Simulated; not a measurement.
# Te on W(110): change of the work function, part 3 of 5

Aim: the work function of W(110) at several coverages of Te (longbridge site), and the dipole that each adsorbate carries.

Plane-wave DFT, r2SCAN, built-in PAW.

So far, work function, upper face (eV): step 2 (the clean slab) 4.90; step 3 (17 atoms, coverage 0.25 ML, cell 2x2) 4.36.

**4. Adsorbate added, k-mesh 6×6×1, coverage 0.5 ML**

System of this step: TeW8 (Te/W(110)). The cell holds 18 atoms: 16 W and 2 Te. Cell: a = 5.473 Å, b = 5.473 Å, c = 27.381 Å, α = 90.0°, β = 90.0°, γ = 70.5°. Vacuum lies along c.

Another coverage, to see how the dipoles act on each other as their distance changes.

Contents of input.yaml:

```yaml
crystal:
  lattice:
    - [4.468914857, -3.16, 0.0]
    - [4.468914857, 3.16, 0.0]
    - [0.0, 0.0, 27.3814826464]
  atoms:
    - { symbol: W, position: [0.0, 0.0, 0.3286892867] }
    - { symbol: W, position: [0.25, 0.25, 0.4102939777] }
    - { symbol: W, position: [0.0, 0.0, 0.4925536214] }
    - { symbol: W, position: [0.25, 0.25, 0.5717877185] }
    - { symbol: W, position: [0.0, 0.5, 0.3286892867] }
    - { symbol: W, position: [0.25, 0.75, 0.4102939777] }
    - { symbol: W, position: [0.0, 0.5, 0.4925536214] }
    - { symbol: W, position: [0.25, 0.75, 0.5717877185] }
    - { symbol: W, position: [0.5, 0.0, 0.3286892867] }
    - { symbol: W, position: [0.75, 0.25, 0.4102939777] }
    - { symbol: W, position: [0.5, 0.0, 0.4925536214] }
    - { symbol: W, position: [0.75, 0.25, 0.5717877185] }
    - { symbol: W, position: [0.5, 0.5, 0.3286892867] }
    - { symbol: W, position: [0.75, 0.75, 0.4102939777] }
    - { symbol: W, position: [0.5, 0.5, 0.4925536214] }
    - { symbol: W, position: [0.75, 0.75, 0.5717877185] }
    - { symbol: Te, position: [0.0, 0.0, 0.6713107133] }
    - { symbol: Te, position: [0.5, 0.5, 0.6713107133] }
kpoints:
  mp_grid: { grid: [6, 6, 1] }
hamiltonian:
  xc: r2scan
scf:
  occupations: { method: fermi_dirac, width: 0.1 }
  convergence: { dr2_threshold: 1.0e-08 }
efield:
  axis: 3
  dipole_correction: true
  ramp_position: 0.97
  ramp_width: 0.06
relax:
  f_tol: 0.02
  max_steps: 60
  constraints: [{ sites: [0, 1, 4, 5, 8, 9, 12, 13] }]
output:
  bader: true
  dos: { projected: true, e_range: [-8, 4] }
  write_potential: true
  write_density: true
  volumetric_format: npy
```

On the command line:

```
> dft run input.yaml --threads 4 --pin off --max-ram 12288MiB --backend cpu --events-out ev --progress --plain --runs-dir out
```

Numbers of over 12 decimals in the logs are rounded to 6 here.

The program printed:

```text
[...]
Crystal: 18 atoms, lattice volume = 773.350 Å³
Basis set: ecut = 500 eV, 19525 PW (Γ), exchange–correlation on 160×160×800 points (64 copies of the dense FFT grid, shifted against one another)
Bands: 154, of which v1, the nominal top of the filled ones, is band 128 counted from 1 (127 counted from 0)
Symmetry: 8 space group operations
[...]
k-points: 13 of 36
[...]
SCF iter   1: F=—  HF=-180336.677644 eV  |F-HF|=—  |Δ(HF+E_count)|=         —  Δρ=8.67e-3  dr2=6.06e0  dr2_τ=8.27e-1  ethr=1.77e-3  p=0.150 e·Å  D=3.52e-2 V/Å  ΔV_dip=-0.96 eV  dr2_dipole=7.58e-1  V_vac-E_F(+/−)=4.24/5.20 eV  ⟨swp⟩=9.9  Hψ=10053  notcnv=0
[...]
SCF iter  10: F=-180336.711488 eV  HF=-180336.711488 eV  |F-HF|=1.51e-9  |Δ(HF+E_count)|=   1.00e-8  Δρ=5.71e-7  dr2=5.43e-9  dr2_τ=3.86e-10  ethr=3.91e-12  p=0.110 e·Å  D=2.57e-2 V/Å  ΔV_dip=-0.70 eV  dr2_dipole=2.72e-10  V_vac-E_F(+/−)=4.29/4.99 eV  ⟨swp⟩=13.2  Hψ=15682  notcnv=0
SCF 1 converged in 10 iterations: F = -180336.711488 eV  dr2 = 5.43e-9
[...]
relax step   1: F+E_penalty+E_count = -180336.71148790 eV  Δ(F+E_penalty+E_count) = +0.000e0 eV  max|allowed force component| = 2.143e0 eV/Å  Δτ_max = 0.0000 Å  (10 SCF iters, accepted)
[...]
SCF iter  10: F=-180337.856611 eV  HF=-180337.856611 eV  |F-HF|=8.12e-9  |Δ(HF+E_count)|=   2.56e-8  Δρ=5.78e-7  dr2=3.48e-9  dr2_τ=3.62e-10  ethr=3.91e-12  p=0.174 e·Å  D=4.06e-2 V/Å  ΔV_dip=-1.11 eV  dr2_dipole=3.86e-10  V_vac-E_F(+/−)=3.88/4.99 eV  ⟨swp⟩=12.5  Hψ=16135  notcnv=0
SCF 2 converged in 10 iterations: F = -180337.856611 eV  dr2 = 3.48e-9
relax step   2: F+E_penalty+E_count = -180337.85661095 eV  Δ(F+E_penalty+E_count) = -1.145e0 eV  max|allowed force component| = 1.908e0 eV/Å  Δτ_max = 0.1996 Å  (10 SCF iters, accepted)
[...]
SCF iter  10: F=-180338.468390 eV  HF=-180338.468390 eV  |F-HF|=2.36e-9  |Δ(HF+E_count)|=   7.71e-9  Δρ=2.81e-7  dr2=8.28e-10  dr2_τ=1.10e-10  ethr=3.91e-12  p=0.196 e·Å  D=4.59e-2 V/Å  ΔV_dip=-1.26 eV  dr2_dipole=9.93e-11  V_vac-E_F(+/−)=3.73/4.99 eV  ⟨swp⟩=12.3  Hψ=15039  notcnv=0
SCF 3 converged in 10 iterations: F = -180338.468390 eV  dr2 = 8.28e-10
relax step   3: F+E_penalty+E_count = -180338.46838962 eV  Δ(F+E_penalty+E_count) = -6.118e-1 eV  max|allowed force component| = 6.401e-1 eV/Å  Δτ_max = 0.1947 Å  (10 SCF iters, accepted)
[...]
relax step   4: F+E_penalty+E_count = -180338.52876792 eV  Δ(F+E_penalty+E_count) = -6.038e-2 eV  max|allowed force component| = 7.941e-1 eV/Å  Δτ_max = 0.1954 Å  (10 SCF iters, accepted)
[...]
relax step   5: F+E_penalty+E_count = -180338.61376790 eV  Δ(F+E_penalty+E_count) = -8.500e-2 eV  max|allowed force component| = 6.710e-2 eV/Å  Δτ_max = 0.0544 Å  (9 SCF iters, accepted)
SCF iter   1: F=—  HF=-180338.614072 eV  |F-HF|=—  |Δ(HF+E_count)|=         —  Δρ=1.77e-4  dr2=4.43e-4  dr2_τ=2.95e-3  ethr=9.25e-6  p=0.193 e·Å  D=4.53e-2 V/Å  ΔV_dip=-1.24 eV  dr2_dipole=8.18e-5  V_vac-E_F(+/−)=3.76/5.00 eV  ⟨swp⟩=2.0  Hψ=3434  notcnv=0  defer=1
[...]
SCF iter   7: F=-180338.614210 eV  HF=-180338.614210 eV  |F-HF|=5.82e-11  |Δ(HF+E_count)|=   7.68e-9  Δρ=4.36e-7  dr2=3.98e-9  dr2_τ=4.19e-10  ethr=3.91e-12  p=0.194 e·Å  D=4.53e-2 V/Å  ΔV_dip=-1.24 eV  dr2_dipole=7.43e-10  V_vac-E_F(+/−)=3.76/5.00 eV  ⟨swp⟩=12.2  Hψ=14542  notcnv=0
SCF 6 converged in 7 iterations: F = -180338.614210 eV  dr2 = 3.98e-9
relax step   6: F+E_penalty+E_count = -180338.61421023 eV  Δ(F+E_penalty+E_count) = -4.423e-4 eV  max|allowed force component| = 1.320e-2 eV/Å  Δτ_max = 0.0075 Å  (7 SCF iters, accepted)
[...]
SCF iter   2: F=-180338.614210 eV  HF=-180338.614210 eV  |F-HF|=1.89e-9  |Δ(HF+E_count)|=   2.82e-9  Δρ=4.25e-7  dr2=3.73e-9  dr2_τ=4.76e-10  ethr=1.50e-12  p=0.194 e·Å  D=4.53e-2 V/Å  ΔV_dip=-1.24 eV  dr2_dipole=1.39e-12  V_vac-E_F(+/−)=3.76/5.00 eV  ⟨swp⟩=10.4  Hψ=13245  notcnv=0
SCF 7 converged in 2 iterations: F = -180338.614210 eV  dr2 = 3.73e-9
[...]
SCF converged after 2 iterations
Free energy (F): -180338.614210 eV
[...]
Internal energy: -180338.289428 eV  (E = F + TS)
E sigma→0 (E₀):  -180338.451819 eV
Entropy (-TS):   -0.324782 eV (-18.043 meV/atom)
Fermi energy:    5.682040 eV
Dipole field:    D = 0.045339 V/Å  (p = 0.193771 e·Å, saw-weighted, corrected)
Work function:   Φ+ = 3.7591 eV   Φ− = 5.0005 eV
[...]
--- Forces (eV/Å), atoms counted from 1 ---
  atom   1  W     -0.00000000    -0.00000000     0.34290155
  atom   2  W      0.00000000     0.00000000    -0.71308123
  atom   3  W     -0.00000000     0.00000000     0.01316904
  atom   4  W     -0.00000000     0.00000000     0.00670106
  atom   5  W     -0.00000000     0.00000000     0.77845147
  atom   6  W      0.00000000     0.00000000    -0.40772930
  atom   7  W      0.00000000    -0.00000000    -0.01317253
  atom   8  W     -0.00000000    -0.00000000     0.00189529
  atom   9  W     -0.00000000     0.00000000     0.77845147
  atom  10  W      0.00000000     0.00000000    -0.40772930
  atom  11  W      0.00000000    -0.00000000    -0.01317253
  atom  12  W     -0.00000000    -0.00000000     0.00189529
  atom  13  W     -0.00000000    -0.00000000     0.34290155
  atom  14  W      0.00000000     0.00000000    -0.71308123
  atom  15  W     -0.00000000     0.00000000     0.01316904
  atom  16  W     -0.00000000     0.00000000     0.00670106
  atom  17  Te     0.00000000     0.00000000    -0.00912379
  atom  18  Te     0.00000000     0.00000000    -0.00912379
  max |Σ_I F_I| component: 2.31e-5 eV/Å
--- Band table (eV; the first three rows and the last of 13) ---
  k-point 0: bands = [... 124 lower, 5.7655, 5.8723, 6.3509, 6.4116, 6.5296, 6.6176, 6.8075, 7.1542, ... 22 higher]
  k-point 1: bands = [... 124 lower, 5.4682, 5.7768, 5.8043, 6.2381, 6.4384, 6.5570, 6.8401, 6.9441, ... 22 higher]
  k-point 2: bands = [... 124 lower, 4.7473, 4.8720, 5.5184, 5.7520, 5.8648, 6.2522, 6.3306, 6.4109, ... 22 higher]
  k-point 12: bands = [... 124 lower, 4.7085, 4.7100, 4.9415, 4.9495, 5.0553, 5.2750, 5.4493, 5.4684, ... 22 higher]
--- Relaxed structure (6 steps of the walk, 6 accepted, 0 SCFs on fresh bases) ---
  F+E_penalty+E_count = -180338.61421023 eV   max|allowed force component| = 1.320e-2 eV/Å
  atoms:
    - { symbol: W, position: [0.0, 0.0, 0.328689] }
    - { symbol: W, position: [0.25, 0.25, 0.410294] }
    - { symbol: W, position: [2.4868835156404204e-19, 2.4868835156404155e-19, 0.491091] }
    - { symbol: W, position: [0.25, 0.25, 0.575624] }
    - { symbol: W, position: [-5.551115123125783e-17, 0.5, 0.328689] }
    - { symbol: W, position: [0.250000, 0.75, 0.410294] }
    - { symbol: W, position: [-5.551115123125783e-17, 0.5, 0.493513] }
    - { symbol: W, position: [0.250000, 0.75, 0.570982] }
    - { symbol: W, position: [0.5, -5.551115123125783e-17, 0.328689] }
    - { symbol: W, position: [0.75, 0.250000, 0.410294] }
    - { symbol: W, position: [0.5, -5.551115123125783e-17, 0.493513] }
    - { symbol: W, position: [0.75, 0.250000, 0.570982] }
    - { symbol: W, position: [0.5, 0.5, 0.328689] }
    - { symbol: W, position: [0.75, 0.75, 0.410294] }
    - { symbol: W, position: [0.5, 0.5, 0.491091] }
    - { symbol: W, position: [0.75, 0.75, 0.575624] }
    - { symbol: Te, position: [3.4075383034957344e-18, 3.4075383034957283e-18, 0.651274] }
    - { symbol: Te, position: [0.5, 0.5, 0.651274] }
--- Bader charges: 18 sites ---
  site symbol  charge [e]  shift [e]
     0      W     -0.0657     0.0000
     1      W      0.0643     0.0000
     2      W      0.0188     0.0000
     3      W      0.1700     0.0000
     4      W     -0.0578     0.0000
     5      W      0.0458     0.0000
     6      W      0.0922     0.0000
     7      W      0.1192     0.0001
     8      W     -0.0577     0.0000
     9      W      0.0458     0.0000
    10      W      0.0922     0.0000
    11      W      0.1192     0.0001
    12      W     -0.0657     0.0000
    13      W      0.0643     0.0000
    14      W      0.0189     0.0000
    15      W      0.1700     0.0000
    16     Te     -0.3869     0.0001
    17     Te     -0.3869     0.0001
  estimated error of the sums over rays = 8.5e-4 e
```

It took 12 min on 4 threads of Arm Neoverse V1, shared host; peak memory 5.4 GiB; 47 min of CPU time.

Relaxation path:

```csv
step,energy less that of the first step (eV),largest force component (eV/Å)
1,0.0000,2.1432
2,-1.1451,1.9079
3,-1.7569,0.6401
4,-1.8173,0.7941
5,-1.9023,0.0671
6,-1.9027,0.0132
```

The run keeps the 8 symmetry operations that it works with, so distortions that break them were not tested.

The atoms that moved most (Å):

```csv
atom,dx,dy,dz,length
Te18,0.000,0.000,-0.549,0.549
Te17,0.000,0.000,-0.549,0.549
W4,0.000,0.000,0.105,0.105
W16,0.000,0.000,0.105,0.105
W3,0.000,0.000,-0.040,0.040
W15,0.000,0.000,-0.040,0.040
W7,0.000,0.000,0.026,0.026
W11,0.000,0.000,0.026,0.026
```

The relaxed structure:

```cif
data_structure
_symmetry_space_group_name_H-M 'P 1'
_symmetry_Int_Tables_number 1
_cell_length_a 5.4733
_cell_length_b 5.4733
_cell_length_c 27.3815
_cell_angle_alpha 90.000
_cell_angle_beta 90.000
_cell_angle_gamma 70.529
_cell_volume 773.35
loop_
_atom_site_label
_atom_site_type_symbol
_atom_site_fract_x
_atom_site_fract_y
_atom_site_fract_z
_atom_site_occupancy
W1 W 0.00000 0.00000 0.32869 1
W2 W 0.25000 0.25000 0.41029 1
W3 W 0.00000 0.00000 0.49109 1
W4 W 0.25000 0.25000 0.57562 1
W5 W 0.00000 0.50000 0.32869 1
W6 W 0.25000 0.75000 0.41029 1
W7 W 0.00000 0.50000 0.49351 1
W8 W 0.25000 0.75000 0.57098 1
W9 W 0.50000 0.00000 0.32869 1
W10 W 0.75000 0.25000 0.41029 1
W11 W 0.50000 0.00000 0.49351 1
W12 W 0.75000 0.25000 0.57098 1
W13 W 0.50000 0.50000 0.32869 1
W14 W 0.75000 0.75000 0.41029 1
W15 W 0.50000 0.50000 0.49109 1
W16 W 0.75000 0.75000 0.57562 1
Te17 Te 0.00000 0.00000 0.65127 1
Te18 Te 0.50000 0.50000 0.65127 1
```

Numbers from this step:

- energy at zero smearing: -180338.4518 eV
- work function, upper face: 3.759 eV
- work function, lower face: 5.001 eV
- dipole along the normal: 0.1938 e·Å
- step between the vacuum levels: -1.241 eV

The density of states has structure finer than the step of the table below, so its rows give means over 0.25 eV, whole bins alone (the curve runs from -8 to 1.98 eV). Peaks (eV: height): -3.640: 27.4, -3.550: 29.1, -3.430: 35.2, -3.280: 30.6, -3.040: 30.8, -2.170: 27.7, -2.050: 27.6.

Table of density of states by energy, zero at the Fermi level; means over each step:

energy (eV), density of states (states/eV a cell) and a bar:
```
    -7.75        2.1 
    -7.50        2.3 #
    -7.25        2.1 
    -7.00        1.8 
    -6.75        8.1 ########
    -6.50        4.8 ####
    -6.25        9.6 ##########
    -6.00        8.2 ########
    -5.75       13.1 ###############
    -5.50       13.7 ###############
    -5.25       12.7 ##############
    -5.00       15.5 ##################
    -4.75       20.4 ########################
    -4.50       13.6 ###############
    -4.25        9.5 ##########
    -4.00       10.5 ###########
    -3.75       15.7 ##################
    -3.50       23.6 ############################
    -3.25       24.8 ##############################
    -3.00       23.4 ############################
    -2.75       18.5 ######################
    -2.50       19.9 ########################
    -2.25       20.8 #########################
    -2.00       23.8 #############################
    -1.75       20.5 ########################
    -1.50       13.8 ################
    -1.25       12.4 ##############
    -1.00       13.3 ###############
    -0.75        9.1 ##########
    -0.50        9.2 ##########
    -0.25        7.4 #######
     0.00        9.5 ##########
     0.25       10.8 ############
     0.50       12.6 ##############
     0.75       14.9 #################
     1.00       15.3 ##################
     1.25       14.4 ################
     1.50       17.9 #####################
     1.75       20.5 ########################
```

Projected DOS per atom over height of the atomic layer and energy from the Fermi level. Layers: W4 W4 W4 W4 Te2 from below.

Ten even steps from '_' (0.07 states/eV) to '@' (1.69 states/eV), each cell a mean:
```
++**++##--
======++..
++--==++..
==::::--..
==....::__
==....::__
**....==..
##--::==..
@@++****--
********--
********--
##@@@@##**
--++##++++
::::------
++**======
--++++====
::++====++
..--==::::
....::::::
____....::
__________
__________
```
Columns: height of the atomic layer (Å) from 9 to 17.8; rows upwards: energy from the Fermi level (eV) from -7.96 to 1.95.

The relaxation took 6 steps and lowered the energy by 1.9 eV; the largest force on the free atoms ends at 0.013 eV/Å.

The covered face has 3.76 eV, -1.14 eV against the clean one; the bare back face has moved by +0.02 eV, a measure of how thin the slab is.

**5. The covered slab, k-mesh 12×12×1, coverage 1 ML**

System of this step: TeW4 (Te/W(110)). The cell holds 5 atoms: 4 W and 1 Te. Cell: a = 2.737 Å, b = 2.737 Å, c = 27.381 Å, α = 90.0°, β = 90.0°, γ = 70.5°. Vacuum lies along c.

Another coverage, to see how the dipoles act on each other as their distance changes.

input.yaml, the sections that differ from step 4:

```yaml
crystal:
  lattice:
    - [2.2344574285, -1.58, 0.0]
    - [2.2344574285, 1.58, 0.0]
    - [0.0, 0.0, 27.3814826464]
  atoms:
    - { symbol: W, position: [0.0, 0.0, 0.3286892867] }
    - { symbol: W, position: [0.5, 0.5, 0.4102939777] }
    - { symbol: W, position: [0.0, 0.0, 0.4925536214] }
    - { symbol: W, position: [0.5, 0.5, 0.5717877185] }
    - { symbol: Te, position: [0.0, 0.0, 0.6713107133] }
kpoints:
  mp_grid: { grid: [12, 12, 1] }
relax:
  f_tol: 0.02
  max_steps: 60
  constraints: [{ sites: [0, 1] }]
output:
  bader: true
  write_potential: true
  write_density: true
  volumetric_format: npy
# hamiltonian, scf, efield: as in step 4
```

The program printed:

```text
[...]
Crystal: 5 atoms, lattice volume = 193.338 Å³
Basis set: ecut = 500 eV, 4823 PW (Γ), exchange–correlation on 80×80×800 points (64 copies of the dense FFT grid, shifted against one another)
Bands: 44, of which v1, the nominal top of the filled ones, is band 36 counted from 1 (35 counted from 0)
Symmetry: 4 space group operations
[...]
- { symbol: W, position: [0.5, 0.5, 0.572463] }
    - { symbol: Te, position: [1.9838969669610603e-18, 1.9838969669610564e-18, 0.665478] }
--- Bader charges: 5 sites ---
  site symbol  charge [e]  shift [e]
     0      W     -0.0601     0.0000
     1      W      0.0677     0.0000
     2      W      0.0504     0.0000
     3      W      0.0985     0.0000
     4     Te     -0.1566     0.0000
  estimated error of the sums over rays = 5.3e-4 e
[key lines of the parts left out:]
SCF converged after 2 iterations
Free energy (F): -48580.169790 eV
Fermi energy:    7.050019 eV
Dipole field:    D = 0.068283 V/Å  (p = 0.072957 e·Å, saw-weighted, corrected)
Work function:   Φ+ = 3.1574 eV   Φ− = 5.0270 eV
```

It took 1.9 min on 4 threads; peak memory 1.1 GiB; 7.5 min of CPU time.

Step by step:

```csv
step,energy less that of the first step (eV),largest force component (eV/Å)
1,0.0000,0.3906
2,0.0018,0.7491
3,-0.0298,0.1209
4,-0.0319,0.0856
5,-0.0333,0.0036
```

Relaxation step 2 was tried and not accepted.

The run keeps the 4 symmetry operations that it works with, so distortions that break them were not tested.

The atoms that moved most (Å):

```csv
atom,dx,dy,dz,length
Te5,0.000,0.000,-0.160,0.160
W4,0.000,0.000,0.018,0.018
```

Final coordinates:

```cif
data_structure
_symmetry_space_group_name_H-M 'P 1'
_symmetry_Int_Tables_number 1
_cell_length_a 2.7366
_cell_length_b 2.7366
_cell_length_c 27.3815
_cell_angle_alpha 90.000
_cell_angle_beta 90.000
_cell_angle_gamma 70.529
_cell_volume 193.34
loop_
_atom_site_label
_atom_site_type_symbol
_atom_site_fract_x
_atom_site_fract_y
_atom_site_fract_z
_atom_site_occupancy
W1 W 0.00000 0.00000 0.32869 1
W2 W 0.50000 0.50000 0.41029 1
W3 W 0.00000 0.00000 0.49246 1
W4 W 0.50000 0.50000 0.57246 1
Te5 Te 0.00000 0.00000 0.66548 1
```

The relaxation took 5 steps and lowered the energy by 0.033 eV; the largest force on the free atoms ends at 0.0036 eV/Å.

The covered face has 3.16 eV, -1.74 eV against the clean one; the bare back face has moved by +0.04 eV, a measure of how thin the slab is.

**6. Work function against coverage**

This step: plane-wave DFT, r2SCAN, built-in PAW; work function against coverage.

The runs are now put side by side.

This step gave:

```yaml
work_function_of_the_clean_face: 4.900 eV
largest_change_of_the_work_function: -1.743 eV
```

The work function of the covered face by coverage:

```csv
coverage (adsorbates/nm²),work function of the covered face (eV)
0.00,4.90
3.54,4.36
7.08,3.76
14.16,3.16
```

The dipole per adsorbate comes from the change of the cell's dipole. Coverage, by row:

```csv
coverage (1/nm²),coverage (ML),work function (eV),change (eV),"dipole per adsorbate, positive end outwards (debye)",mean height of the added atoms over the highest substrate atom (Å)
3.541,0.25,4.364,-0.5358,0.412,2.095
7.081,0.5,3.759,-1.141,0.434,2.071
14.16,1,3.157,-1.743,0.335,2.547
```

[end of part 3 of 5]

[Logs are printed without paths, hosts, clocks, repeated set-up lines and the standing remarks that a program may print on its own settings, such as how far it seeks lower states.]

[Hosts, paths, dates, database ids (printed as entryN), source tags and the programs' standing remarks are cut or masked in the printed files.]

[Maps of the electrostatic potential energy from the program leave out the sawtooth potential of an applied field or a dipole correction, so their vacuum need not be flat; planar profiles and work functions include it.]

[The density of states shown here was stored with 400 of the rows of the run's finer table, so its peaks can read low, often by over a quarter, or be missed, and its means over a window can be off by a tenth or more.]
